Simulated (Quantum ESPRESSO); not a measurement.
# Energy and gap at +3 % biaxial strain: 1T-SnF2, 1 layer

**Set-up.** Quantum ESPRESSO 7.5 driven by ASE, PBE, GBRV ultrasoft, ESM (bc1); atomic heights clamped; cell area 13.204 Å² at zero strain.

```
strain (%)  energy (meV a cell)  gap on the mesh (eV)
        −3                69.36                 2.150
      −1.5                17.07                 2.301
         0                 0.00                 2.436
      +1.5                13.97                 2.557
```

One more run was made and is withheld. What are energy and gap at +3 %, and how stiff is the sheet?

By hand: About zero, E'' = (17.07 + 13.97 − 2 × 0.00)/1.5² = 13.80 meV per %² and E' = (13.97 − 17.07)/3 = −1.03 meV per %. With E = A K ε², where K = (C11 + C22)/2 + C12 (C11 + C12 for a hexagonal sheet), K = 13.80 × 10/(2 × 13.204) × 16.02 = 84 N/m. The parabola gives E(+3 %) = 0.00 + 3 × (−1.03) + 4.5 × 13.80 = 59.0 meV. Continuing the last slope, the gap is 2 × 2.557 − 2.436 = 2.678 eV.

**Check.** E = 55.1 meV and the gap 2.663 eV. The parabola misses by +3.8 meV, too high, since bonds soften under tension. The gap's line misses by +0.015 eV.

**Limits.** Clamped heights stiffen sheets with several planes. Semilocal gap, no spin-orbit coupling.

Measured cost: 6 min on 2 MPI ranks of Arm Neoverse V2, shared host (Quantum ESPRESSO, whole script of 5 runs, PBE, SnF2, k-mesh 18×18×1, cutoff 40 Ry).

[Logs are printed without paths, hosts, clocks, repeated set-up lines and the standing remarks that a program may print on its own settings, such as how far it seeks lower states.]
